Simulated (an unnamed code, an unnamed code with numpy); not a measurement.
# SiGe ([001] superlattice of 2 + 2 atomic layers, cell built by hand): Seebeck coefficient, 300 K against p-type doping, fitted and tested on a withheld row

The structure was built from a prototype and need not be the compound's stable phase.

System: SiGe ([001] superlattice of 2 + 2 atomic layers, cell built by hand), 2 Si and 2 Ge in the cell, space group Pmma. Cell as run: a = 3.925, b = 3.930, c = 5.536 Å, angles 90.0, 90.0, 90.0°, 4 atoms.

Method: DFT r2SCAN, scalar-relativistic, plane waves, PAW; PAW set soft_1 (unnamed code). Settings shared by all rows: cutoff 500 eV. At 300 K and 1e18 cm⁻³ the electrons give a Lorenz number of 2.24e-8 V²/K², against 1.86e-8 for one parabolic band: non-parabolic or further bands raise it, and so does an edge that the interpolation resolves poorly, so the value is rough. Semilocal functionals usually give gaps that are too small, and light masses that are too light along with them. Spin–orbit coupling is left out, which can shift and split bands of the heavier elements. The cell was built by hand with ideal stacking and relaxed free-standing, without a substrate.

Boltzmann transport in rigid bands with a constant relaxation time, without phonon drag. Mean of the diagonal.

The table, with one value held back:

```csv
p-type doping (cm⁻³),"Seebeck coefficient, 300 K (μV/K)"
1.000e17,633.1
1.000e18,435.3
3.000e18,?
1.000e19,242.7
3.000e20,69.8
1.000e21,39.2
```

Q: What Seebeck coefficient, 300 K should the row at p-type doping = 3.000e18 cm⁻³ hold? Fit a suitable law to the other rows.

**Law.** For a non-degenerate semiconductor the Seebeck coefficient moves by (k/e) ln 10 = 198 μV/K for each decade of carriers, a straight line in log10 n. Only rows with |S| over 200 μV/K (a picked bound, near the onset of degeneracy) and past any maximum of |S| are used. In symbols, S = c0 + c1 log10 n, with Seebeck coefficient, 300 K in μV/K.

**Fit.** Least squares on 3 rows: the means are 18 for log10 n and 437.033 for the value; the sums about the means are Sxx = 2 and Sxy = -390.4. So c1 = Sxy/Sxx = -195.2 and c0 = 437.033 − c1 × 18 = 3950.63.

```csv
p-type doping (cm⁻³),log10 n,computed,fit,computed − fit
1.000e17,17,633.1,632.23,0.87
1.000e18,18,435.3,437.03,-1.73
1.000e19,19,242.7,241.83,0.87
```

The slope is -195 μV/K a decade, 98 % of the non-degenerate 198.

**Prediction.** At p-type doping = 3.000e18 cm⁻³, log10 n = 18.477, so the law predicts 343.92 μV/K. The computed value is 341.9 μV/K, 2.02 below the prediction (0.6 % of it). The row lies between fitted rows, so this is an interpolation.

Wall times in the study that this comes from, which may hold more runs than are used here (unnamed code, r2SCAN, SiGe, 4 atoms, k-mesh 6×6×4, cutoff 500 eV), all on 4 threads of Intel Xeon at 2.50GHz (Skylake/Cascade Lake), shared host:

| run | dense mesh | runs | wall time |
| --- | --- | --- | --- |
| SCF | – | 1 | 8 s |
| cell relaxation | – | 2 | 29 to 37 s each |
| SCF, dense-mesh levels and bands, from a saved state | 10×10×8 | 1 | 22 s |
| SCF and states at listed k-points, from a saved state | – | 3 | 8 to 22 s each |

Each time is that of one step. Some steps read the files of earlier runs, which need not all be listed here.

[Launcher and loader lines and one remark on files are left out of these logs.]

[Logs are printed without paths, hosts, clocks, repeated set-up lines and the standing remarks that a program may print on its own settings, such as how far it seeks lower states.]

[Hosts, paths, dates, database ids (printed as entryN), source tags and the programs' standing remarks are cut or masked in the printed files.]
